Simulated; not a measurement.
Records of electronic-structure calculations.

### Stack of 1T-MgBr2 under 1T-PtSe2, shifted by two thirds of the diagonal in a perpendicular field

The cell holds 6 atoms: 2 Br, 1 Mg, 2 Se and 1 Pt. Cell: a = 3.746 Å, b = 3.746 Å, c = 27.425 Å, α = 90.0°, β = 90.0°, γ = 120.0°. Regions: layer 1: 1T-MgBr2, 3 atoms (2 Br and 1 Mg); layer 2: 1T-PtSe2, 3 atoms (2 Se and 1 Pt). Vacuum lies along c.

```xyz
6
Lattice="3.7459 0.0000 0.0000 -1.8729 3.2440 0.0000 0.0000 0.0000 27.4254" Properties=species:S:1:pos:R:3
Br    1.8729    1.0813    9.0000
Mg    0.0000    0.0000   10.5433
Br    0.0000    2.1627   12.0855
Se    0.0000    2.1627   15.8234
Pt    1.8729    1.0813   17.1230
Se    0.0000    0.0000   18.4254
```

* method: plane-wave DFT, PBE-D3(BJ), built-in PAW (and 1 further level or step)
* program: unnamed code
* settings of one run: cutoff 420 eV, 12×12×1 k-mesh, smearing width 0.02585 eV, 2 layers, PAW set soft 2
* cost: 4 runs, 9.2 min in all on 4 threads of AMD EPYC (Zen 3), shared host (the runs of this entry)
* notes: The program’s warnings: xc potential rough in thin density. Semilocal functionals give gaps that are too small, and excitons are not included. Spin-orbit coupling is left out, which matters for the bands of elements this heavy.
* gap without field: 1.37 eV
* ionisation energy, upper face: 5.70 eV
* electron affinity, upper face: 4.32 eV
* step between the vacuum levels: 0.0997 eV
* equivalent conductor thickness, atoms held: 9.42 Å

The induced dipole equals that of a perfect conductor 9.42 Å thick, while the outer atoms lie 9.43 Å apart; an out-of-plane ε follows only once a thickness t is chosen, by 1 − 1/ε = 9.42 Å / t. The two faces differ: the vacuum level above lies 0.10 eV higher than the one below.

[Logs are printed without paths, hosts, clocks, repeated set-up lines and the standing remarks that a program may print on its own settings, such as how far it seeks lower states.]

[Hosts, paths, dates, database ids (printed as entryN), source tags and the programs' standing remarks are cut or masked in the printed files.]

[Maps of the electrostatic potential energy from the program leave out the sawtooth potential of an applied field or a dipole correction, so their vacuum need not be flat; planar profiles and work functions include it.]
